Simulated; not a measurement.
# The 1T-HgI2 bilayer (AA) under a gate, part 2 of 4

How does the 1T-HgI2 bilayer (AA) take up charge from its gate?

Plane-wave DFT, PBE-D3(BJ), built-in PAW.

So far. Step 2 (Relaxing the slab): The lattice constant a goes from 3.708 to 4.287 Å.

## (3) Gated layer, added electrons 0, start network

The slab is cut off from its images along the normal. A charged sheet stands for each gate, the layer takes the opposite charge, and a barrier ahead of the sheet keeps electrons from leaking to it. The uncharged case sets the zero; a dense mesh is needed because few carriers fill a small part of the zone.

The cell differs from the one that the last finished run ended in (c 50.242 → 49.862 Å).

The input, input.yaml:

```yaml
crystal:
  lattice:
    - [4.2867437553, 0.0, 0.0]
    - [-2.1433718776, 3.7124289916, 0.0]
    - [0.0, 0.0, 49.8622457107]
  atoms:
    - { symbol: I, position: [0.6666666667, 0.3333333333, 0.3970940281] }
    - { symbol: Hg, position: [0.0, 0.0, 0.4323760181] }
    - { symbol: I, position: [0.3333333333, 0.6666666667, 0.4675463546] }
    - { symbol: I, position: [0.6666666667, 0.3333333333, 0.5324536454] }
    - { symbol: Hg, position: [0.0, 0.0, 0.5676239819] }
    - { symbol: I, position: [0.3333333333, 0.6666666667, 0.6029059719] }
  periodic: [true, true, false]
  symmetry: { detect: true }
kpoints:
  mp_grid: { grid: [48, 48, 1] }
  band_path:
    path: [[0, 0, 0], [0.5, 0, 0], [0.33333333, 0.33333333, 0], [0, 0, 0]]
    npoints: 16
hamiltonian:
  xc: pbe
  dispersion: d3bj
scf:
  occupations: { method: fermi_dirac, width: 0.02585 }
  convergence: { dr2_threshold: 1.0e-10 }
output:
  forces: true
  eigenvalues: true
  dos: { projected: true, e_range: [-3, 3], de: 0.01 }
  write_potential: true
  write_density: true
  volumetric_format: npy
  elf: true
external_charges:
  - { charge: 0, barrier: 10, axis: 3, height: 32.562, sigma: 0.25 }
```

Command:

```sh
dft run input.yaml --threads 4 --pin off --max-ram 12288MiB --backend cpu --events-out ev --progress --plain --runs-dir out
```

Numbers of over 12 decimals in the logs are rounded to 6 here.

The log of the run:

```text
[...]
Crystal: 6 atoms, lattice volume = 793.519 Å³
Basis set: ecut = 420 eV, 15461 PW (Γ), exchange–correlation on 60×60×720 points (8 copies of the dense FFT grid, shifted against one another)
Bands: 65, of which v1, the nominal top of the filled ones, is band 54 counted from 1 (53 counted from 0)
Symmetry: 6 space group operations
k-points: 217 of 2304 (time reversal used)
[...]
SCF iter   1: F=—  HF=-57681.534626 eV  |F-HF|=—  |Δ(HF+E_count)|=         —  Δρ=6.45e-4  dr2=1.14e-2  ethr=1.77e-3  ⟨swp⟩=21.0  Hψ=106653  notcnv=0  defer=163
[...]
SCF iter  13: F=-57681.538059 eV  HF=-57681.538059 eV  |F-HF|=1.67e-10  |Δ(HF+E_count)|=  8.00e-11  Δρ=2.17e-8  dr2=5.25e-12  ethr=1.00e-12  ⟨swp⟩=8.0  Hψ=73284  notcnv=0
SCF 1 converged in 13 iterations: F = -57681.538059 eV  dr2 = 5.25e-12
[...]
NSCF: frozen V_eff on 49 k-points
[...]
SCF converged after 13 iterations
Free energy (F): -57681.538059 eV
[...]
Internal energy: -57681.538059 eV  (E = F + TS)
E sigma→0 (E₀):  -57681.538059 eV
Fermi energy:    -5.247226 eV
[...]
--- Forces (eV/Å), atoms and charges each counted from 1 ---
  atom   1  I      0.00000000     0.00000000    -0.00081232
  atom   2  Hg    -0.00000000    -0.00000000     0.00071817
  atom   3  I     -0.00000000    -0.00000000     0.00049982
  atom   4  I      0.00000000     0.00000000    -0.00157139
  atom   5  Hg     0.00000000     0.00000000    -0.01292350
  atom   6  I      0.00000000    -0.00000000    -0.21791643
  external charge   1     0.00000000     0.00000000     0.23200554
  max |Σ_I F_I| component, the external charges' with the atoms': 1.13e-7 eV/Å
--- Band table (eV; the first three rows and the last of 217) ---
  k-point 0: bands = [... 50 lower, -5.9914, -5.9914, -5.8854, -5.8854, -4.2988, -3.6353, -1.5677, -1.5552, ... 7 higher]
  k-point 1: bands = [... 50 lower, -6.0063, -5.9933, -5.9013, -5.8865, -4.2804, -3.6315, -1.5493, -1.5354, ... 7 higher]
  k-point 2: bands = [... 50 lower, -6.0485, -5.9988, -5.9480, -5.8895, -4.2284, -3.6212, -1.4954, -1.4775, ... 7 higher]
  k-point 216: bands = [... 50 lower, -6.8172, -6.8133, -6.3025, -6.2992, -4.2524, -3.8259, -0.3170, -0.3155, ... 7 higher]
```

The job ended after 8.9 min (4 threads of Arm Neoverse V2, shared host; peak memory 6.3 GiB; 36 min of CPU time).

The column dr2 measures how far the density is from self-consistency, as an energy; F and HF (Harris–Foulkes) agree once it is small.

This step gave:

```yaml
gap_on_the_k_mesh: 1.256 eV
gap_along_the_path: 1.256 eV
smallest_direct_gap_along_the_path: 1.419 eV
gap_the_smaller_of_path_and_mesh: 1.256 eV
potential_beyond_the_upper_barrier_and_gate_less_the_barrier_from_the_fermi_level: 5.093 eV
```

Running mean over a fixed 2.6 Å (it still follows the layers) of the planar mean; beyond a gate it holds the 10 eV model barrier. Electron's electrostatic potential energy less the Fermi level against z:

z (Å), electron's electrostatic potential energy less the Fermi level (eV) and a bar from the least value:
```
        4        5.4 ##############
        5        5.4 ##############
        6        5.4 ##############
        7        5.4 ##############
        8        5.4 ##############
        9        5.4 ##############
       10        5.4 ##############
       11        5.4 ##############
       12        5.4 ##############
       13        5.4 ##############
       14        5.4 ##############
       15        5.4 ##############
       16        5.4 ##############
       17        5.3 ##############
       18        4.1 ############
       19        1.7 ########
       20       -1.1 ###
       21       -3.1 
       22       -3.2 
       23       -1.6 ###
       24        1.2 #######
       25        2.0 ########
       26        0.9 #######
       27       -2.0 ##
       28       -3.2 
       29       -3.0 
       30       -0.7 ####
       31        2.1 #########
       32        7.1 #################
       33       11.7 ########################
       34       14.9 ##############################
       35       15.1 ##############################
       36       15.1 ##############################
       37       15.1 ##############################
       38       15.1 ##############################
       39       15.1 ##############################
       40       15.1 ##############################
       41       15.1 ##############################
       42       15.1 ##############################
       43       15.1 ##############################
       44       15.1 ##############################
       45       15.1 ##############################
       46       15.1 ##############################
```

The density of states has structure finer than the step of the table below, so its rows give means over 0.2 eV, whole bins alone (the curve runs from -3 to 2.61 eV). Peaks (eV: height): -2.68: 12.3, -2.19: 13.7, -1.39: 13.4, -0.98: 27.0, -0.83: 20.8, 1.03: 10.3, 1.36: 8.92.

The density of states by energy, zero at the Fermi level of the run, which the smearing sets inside the gap; means over each step:

```
energy (eV)  density of states (states/eV a cell)
       -2.8                                  5.63
       -2.6                                  6.54
       -2.4                                  6.81
       -2.2                                  8.85
       -2.0                                  5.86
       -1.8                                  4.86
       -1.6                                  6.15
       -1.4                                  9.69
       -1.2                                  6.41
       -1.0                                  14.6
       -0.8                                  8.22
       -0.6                                 0.748
       -0.4                                     0
       -0.2                                     0
        0.0                                     0
        0.2                                     0
        0.4                                     0
        0.6                                 0.430
        0.8                                  1.54
        1.0                                  5.15
        1.2                                  4.33
        1.4                                  5.41
        1.6                                  3.32
        1.8                                     0
```

Projected DOS per atom over height of the atomic layer and energy from the Fermi level. Layers: I Hg I I Hg I from below.

Values in states/eV, 22 rows by 6 columns, each cell a mean:
```
0.00 0.00 0.00 0.00 0.00 0.00
0.00 0.00 0.00 0.00 0.00 0.00
0.00 0.00 0.00 0.00 0.00 0.00
0.19 0.37 0.24 0.26 0.40 0.21
0.60 1.04 0.61 0.58 0.99 0.57
0.58 1.02 0.57 0.57 1.01 0.58
0.50 0.89 0.48 0.49 0.90 0.50
0.12 0.22 0.10 0.10 0.22 0.12
0.00 0.00 0.00 0.00 0.00 0.00
0.00 0.00 0.00 0.00 0.00 0.00
0.00 0.00 0.00 0.00 0.00 0.00
0.00 0.00 0.00 0.00 0.00 0.00
0.18 0.02 0.20 0.18 0.02 0.14
2.02 0.26 2.18 2.17 0.25 1.95
2.52 0.37 3.11 3.16 0.38 2.54
2.31 0.21 1.67 1.66 0.22 2.31
1.82 0.13 1.12 1.14 0.13 1.83
1.33 0.05 1.05 1.03 0.05 1.33
2.11 0.07 1.82 1.79 0.07 2.09
1.65 0.08 1.67 1.66 0.08 1.65
1.58 0.09 1.79 1.81 0.09 1.60
0.97 0.08 1.16 1.17 0.08 0.98
```
Columns: height of the atomic layer (Å) from 19.8 to 30.1 (not evenly spaced); rows upwards: energy from the Fermi level (eV) from -2.98 to 2.57.

The electronic bands at the labelled points (eV, zero at the Fermi level of the run, which the smearing sets inside the gap):

```
  point  band 51  band 52  band 53  band 54  band 55  band 56  band 57  band 58
      Γ    -0.74    -0.74    -0.64    -0.64     0.95     1.61     3.68     3.69
halfway    -1.62    -0.97    -0.91    -0.73     1.23     1.57     4.28     4.54
      M    -1.29    -1.07    -1.02    -0.80     0.62     0.87     4.16     4.21
halfway    -1.40    -1.39    -1.13    -0.96     1.02     1.11     4.64     4.97
      K    -1.57    -1.57    -1.06    -1.05     0.99     1.42     4.93     4.93
halfway    -1.34    -1.27    -1.16    -0.82     1.45     1.48     4.89     4.97
      Γ    -0.74    -0.74    -0.64    -0.64     0.95     1.61     3.68     3.69
```

Force by atom:

```
atom  x (eV/Å)  y (eV/Å)  z (eV/Å)   size
  I1     0.000     0.000    -0.001  0.001
 Hg2     0.000     0.000     0.001  0.001
  I3     0.000     0.000     0.000  0.000
  I4     0.000     0.000    -0.002  0.002
 Hg5     0.000     0.000    -0.013  0.013
  I6     0.000     0.000    -0.218  0.218
```

Electrostatic potential energy in the ca plane at fractional y = 0.000, with atoms of Hg within 0.2 Å of it. With pseudopotentials it is smooth inside the atoms' cores, unlike the true potential.

Ten even steps from '0' (-49 eV) to '9' (0 eV), each cell a mean:
```
99999999999999999999985000048999999999998300
99999999999999999999997411379999999999998621
99999999999999999999999877889999999999999877
99999999999999999999999999999999999999999999
99999999999999999998889999998889999998889999
99999999999999999998889999998888999998888999
99999999999999999998899999999889999999889999
99999999999999999999999888899999999999999988
99999999999999999999998644689999999999999854
99999999999999999999996100168999999999998400
99999999999999999999984000048999999999997200
```
Columns run along c (16.0 Å, from fractional 0.25 to 0.58 of the cell; values clipped at the 3rd and 97th percentile), rows up along a (4.3 Å). Atoms in or near the plane, at fractional coordinates: Hg at (0.43, 0.00), Hg at (0.57, 0.00).

ELF in the ca plane at fractional y = 0.000, with atoms of Hg within 0.2 Å of it. It is the smooth field of the valence electrons, not physical close to the nuclei.

Values, 6 rows by 16 columns, each cell a mean:
```
0.00 0.00 0.00 0.00 0.00 0.01 0.04 0.13 0.42 0.49 0.18 0.05 0.01 0.05 0.18 0.49
0.00 0.00 0.00 0.00 0.01 0.10 0.39 0.42 0.23 0.24 0.36 0.38 0.06 0.38 0.36 0.24
0.00 0.00 0.00 0.00 0.02 0.28 0.69 0.71 0.30 0.18 0.66 0.66 0.13 0.66 0.66 0.18
0.00 0.00 0.00 0.00 0.02 0.24 0.65 0.68 0.27 0.18 0.62 0.62 0.11 0.62 0.62 0.18
0.00 0.00 0.00 0.00 0.00 0.06 0.25 0.29 0.27 0.31 0.26 0.26 0.04 0.26 0.26 0.31
0.00 0.00 0.00 0.00 0.00 0.00 0.02 0.13 0.47 0.55 0.19 0.03 0.01 0.03 0.19 0.55
```
Columns run along c (16.0 Å, from fractional 0.25 to 0.58 of the cell), rows up along a (4.3 Å). Atoms in or near the plane, at fractional coordinates: Hg at (0.43, 0.00), Hg at (0.57, 0.00).

Valence density in the ca plane at fractional y = 0.000, with atoms of Hg within 0.2 Å of it. It is the smooth field of the valence electrons, not physical close to the nuclei.

Ten steps, logarithmic in the rise over the least value, from '0' (0 e/Å³) to '9' (16 e/Å³), each cell a mean:
```
00000000000000000000014799842000000000012589
00000000000000000000012567531000000000011367
00000000000000000001111233211110000000111223
00000000000000000011111111111111000001111111
00000000000000000112221100111221100011221100
00000000000000000112221100012221100011221100
00000000000000000011211100111211100011221110
00000000000000000001111122111111000001111112
00000000000000000000112355321100000000011245
00000000000000000000013688741000000000012478
00000000000000000000014899852000000000012689
```
Columns run along c (16.0 Å, from fractional 0.25 to 0.58 of the cell), rows up along a (4.3 Å). Atoms in or near the plane, at fractional coordinates: Hg at (0.43, 0.00), Hg at (0.57, 0.00).

The gap, the smaller of path and mesh, is 1.256 eV.

## (4) Gated layer, added electrons 1×10¹³ per cm², start atoms

input.yaml, the sections that differ from step 3:

```yaml
total_charge: -0.015914
kpoints:
  mp_grid: { grid: [48, 48, 1] }
output:
  forces: true
  eigenvalues: true
  write_potential: true
  write_density: true
  volumetric_format: npy
external_charges:
  - { charge: 0, barrier: 10, axis: 3, height: 32.562, sigma: 0.25 }
  - { charge: 0.015914, axis: 3, height: 34.062, sigma: 0.33 }
# crystal, hamiltonian, scf: as in step 3
```

The log of the run:

```text
[...]
Crystal: 6 atoms, lattice volume = 793.519 Å³
Basis set: ecut = 420 eV, 15461 PW (Γ), exchange–correlation on 60×60×720 points (8 copies of the dense FFT grid, shifted against one another)
Bands: 65, of which v1, the nominal top of the filled ones, is band 54 counted from 1 (53 counted from 0)
Symmetry: 6 space group operations
k-points: 217 of 2304 (time reversal used)
[...]
SCF iter  13: F=-57681.605550 eV  HF=-57681.605550 eV  |F-HF|=4.07e-10  |Δ(HF+E_count)|=   1.09e-9  Δρ=2.52e-8  dr2=6.34e-12  ethr=1.00e-12  ⟨swp⟩=10.5  Hψ=74257  notcnv=0
SCF 1 converged in 13 iterations: F = -57681.605550 eV  dr2 = 6.34e-12
[...]
SCF converged after 13 iterations
Free energy (F): -57681.605550 eV
[...]
Internal energy: -57681.604463 eV  (E = F + TS)
E sigma→0 (E₀):  -57681.605006 eV
Entropy (-TS):   -0.001087 eV (-0.181 meV/atom)
Fermi energy:    -4.372771 eV
[...]
--- Forces (eV/Å), atoms and charges each counted from 1 ---
  atom   1  I     -0.00000000     0.00000000    -0.00159009
  atom   2  Hg    -0.00000000    -0.00000000    -0.00825833
  atom   3  I      0.00000000    -0.00000000     0.01060030
  atom   4  I     -0.00000000     0.00000000     0.00687026
  atom   5  Hg     0.00000000     0.00000000    -0.05356348
  atom   6  I      0.00000000    -0.00000000    -0.19479567
  external charge   1     0.00000000     0.00000000     0.24217387
  external charge   2     0.00000000     0.00000000    -0.00143700
  max |Σ_I F_I| component, the external charges' with the atoms': 1.42e-7 eV/Å
--- Band table (eV; the first three rows and the last of 217) ---
  k-point 0: bands = [... 50 lower, -5.7342, -5.7342, -5.6017, -5.6017, -4.0325, -3.3667, -1.3264, -1.2566, ... 7 higher]
  k-point 1: bands = [... 50 lower, -5.7491, -5.7360, -5.6175, -5.6028, -4.0140, -3.3628, -1.3074, -1.2374, ... 7 higher]
  k-point 2: bands = [... 50 lower, -5.7916, -5.7413, -5.6640, -5.6061, -3.9619, -3.3523, -1.2519, -1.1812, ... 7 higher]
  k-point 216: bands = [... 50 lower, -6.5534, -6.5498, -6.0336, -6.0257, -3.9857, -3.5529, -0.0586, -0.0391, ... 7 higher]
```

Elapsed: 8.7 min, on 4 threads; peak memory 6.3 GiB; 35 min of CPU time.

This step gave:

```yaml
energy_at_zero_smearing: -57681.6050 eV
potential_beyond_the_upper_barrier_and_gate_less_the_barrier_from_the_fermi_level: 3.910 eV
```

Force by atom:

```csv
atom,x (eV/Å),y (eV/Å),z (eV/Å),size
I1,0.000,0.000,-0.002,0.002
Hg2,0.000,0.000,-0.008,0.008
I3,0.000,0.000,0.011,0.011
I4,0.000,0.000,0.007,0.007
Hg5,0.000,0.000,-0.054,0.054
I6,0.000,0.000,-0.195,0.195
```

Against the uncharged case this takes +1.18 V.

## (5) Gated layer, added electrons -1×10¹³ per cm², start atoms

input.yaml, as its differences from that of step 4:

```diff
@@ -14,3 +14,3 @@
   symmetry: { detect: true }
-total_charge: -0.015914
+total_charge: 0.015914
 kpoints:
@@ -31,2 +31,2 @@
   - { charge: 0, barrier: 10, axis: 3, height: 32.562, sigma: 0.25 }
-  - { charge: 0.015914, axis: 3, height: 34.062, sigma: 0.33 }
+  - { charge: -0.015914, axis: 3, height: 34.062, sigma: 0.33 }
```

The log of the run:

```text
[...]
Crystal: 6 atoms, lattice volume = 793.519 Å³
Basis set: ecut = 420 eV, 15461 PW (Γ), exchange–correlation on 60×60×720 points (8 copies of the dense FFT grid, shifted against one another)
Bands: 65, of which v1, the nominal top of the filled ones, is band 54 counted from 1 (53 counted from 0)
Symmetry: 6 space group operations
k-points: 217 of 2304 (time reversal used)
[...]
--- Band table (eV; the first three rows and the last of 217) ---
  k-point 0: bands = [... 50 lower, -6.2691, -6.2691, -6.1556, -6.1556, -4.5705, -3.9038, -1.8634, -1.8047, ... 7 higher]
  k-point 1: bands = [... 50 lower, -6.2840, -6.2709, -6.1713, -6.1566, -4.5523, -3.9000, -1.8445, -1.7854, ... 7 higher]
  k-point 2: bands = [... 50 lower, -6.3265, -6.2763, -6.2177, -6.1598, -4.5007, -3.8897, -1.7894, -1.7288, ... 7 higher]
  k-point 216: bands = [... 50 lower, -7.0911, -7.0810, -6.5790, -6.5643, -4.5265, -4.0968, -0.5957, -0.5825, ... 7 higher]
[key lines of the parts left out:]
SCF converged after 13 iterations
Free energy (F): -57681.443449 eV
Fermi energy:    -6.123632 eV
```

Elapsed: 8.8 min, on 4 threads; peak memory 6.3 GiB; 35 min of CPU time.

Against the uncharged case this takes -1.18 V.

## (6) Gated layer, added electrons 3×10¹³ per cm², start atoms

input.yaml, as its differences from that of step 5:

```diff
@@ -14,3 +14,3 @@
   symmetry: { detect: true }
-total_charge: 0.015914
+total_charge: -0.047743
 kpoints:
@@ -31,2 +31,2 @@
   - { charge: 0, barrier: 10, axis: 3, height: 32.562, sigma: 0.25 }
-  - { charge: -0.015914, axis: 3, height: 34.062, sigma: 0.33 }
+  - { charge: 0.047743, axis: 3, height: 34.062, sigma: 0.33 }
```

The log of the run:

```text
[...]
Crystal: 6 atoms, lattice volume = 793.519 Å³
Basis set: ecut = 420 eV, 15461 PW (Γ), exchange–correlation on 60×60×720 points (8 copies of the dense FFT grid, shifted against one another)
Bands: 65, of which v1, the nominal top of the filled ones, is band 54 counted from 1 (53 counted from 0)
Symmetry: 6 space group operations
k-points: 217 of 2304 (time reversal used)
[...]
--- Band table (eV; the first three rows and the last of 217) ---
  k-point 0: bands = [... 50 lower, -5.2245, -5.2245, -5.0336, -5.0336, -3.5082, -2.8283, -0.8310, -0.6797, ... 7 higher]
  k-point 1: bands = [... 50 lower, -5.2396, -5.2262, -5.0494, -5.0349, -3.4896, -2.8242, -0.8119, -0.6605, ... 7 higher]
  k-point 2: bands = [... 50 lower, -5.2824, -5.2313, -5.0957, -5.0385, -3.4373, -2.8130, -0.7562, -0.6045, ... 7 higher]
  k-point 216: bands = [... 50 lower, -6.0417, -6.0210, -5.4966, -5.4754, -3.4604, -3.0062, 0.4517, 0.4995, ... 7 higher]
[key lines of the parts left out:]
SCF converged after 13 iterations
Free energy (F): -57681.713762 eV
Fermi energy:    -3.809264 eV
```

The job ended after 7.8 min (4 threads; peak memory 6.3 GiB; 31 min of CPU time).

Against the uncharged case this takes +2.33 V.

## (7) Gated layer, added electrons -3×10¹³ per cm², start atoms

input.yaml, as its differences from that of step 6:

```diff
@@ -14,3 +14,3 @@
   symmetry: { detect: true }
-total_charge: -0.047743
+total_charge: 0.047743
 kpoints:
@@ -31,2 +31,2 @@
   - { charge: 0, barrier: 10, axis: 3, height: 32.562, sigma: 0.25 }
-  - { charge: 0.047743, axis: 3, height: 34.062, sigma: 0.33 }
+  - { charge: -0.047743, axis: 3, height: 34.062, sigma: 0.33 }
```

The log of the run:

```text
[...]
Crystal: 6 atoms, lattice volume = 793.519 Å³
Basis set: ecut = 420 eV, 15461 PW (Γ), exchange–correlation on 60×60×720 points (8 copies of the dense FFT grid, shifted against one another)
Bands: 65, of which v1, the nominal top of the filled ones, is band 54 counted from 1 (53 counted from 0)
Symmetry: 6 space group operations
k-points: 217 of 2304 (time reversal used)
[...]
--- Band table (eV; the first three rows and the last of 217) ---
  k-point 0: bands = [... 50 lower, -6.8290, -6.8290, -6.6923, -6.6923, -5.1150, -4.4423, -2.4349, -2.3262, ... 7 higher]
  k-point 1: bands = [... 50 lower, -6.8441, -6.8308, -6.7079, -6.6935, -5.0970, -4.4385, -2.4159, -2.3069, ... 7 higher]
  k-point 2: bands = [... 50 lower, -6.8870, -6.8359, -6.7536, -6.6969, -5.0464, -4.4284, -2.3607, -2.2507, ... 7 higher]
  k-point 216: bands = [... 50 lower, -7.6403, -7.6208, -7.1283, -7.0963, -5.0774, -4.6386, -1.1499, -1.1215, ... 7 higher]
[key lines of the parts left out:]
SCF converged after 14 iterations
Free energy (F): -57681.227575 eV
Fermi energy:    -6.696757 eV
```

Wall time 9 min (4 threads); peak memory 6.3 GiB; 36 min of CPU time.

Against the uncharged case this takes -2.33 V.

[end of part 2 of 4]

[Logs are printed without paths, hosts, clocks, repeated set-up lines and the standing remarks that a program may print on its own settings, such as how far it seeks lower states.]

[Hosts, paths, dates, database ids (printed as entryN), source tags and the programs' standing remarks are cut or masked in the printed files.]

[Maps of the electrostatic potential energy from the program leave out the sawtooth potential of an applied field or a dipole correction, so their vacuum need not be flat; planar profiles and work functions include it.]
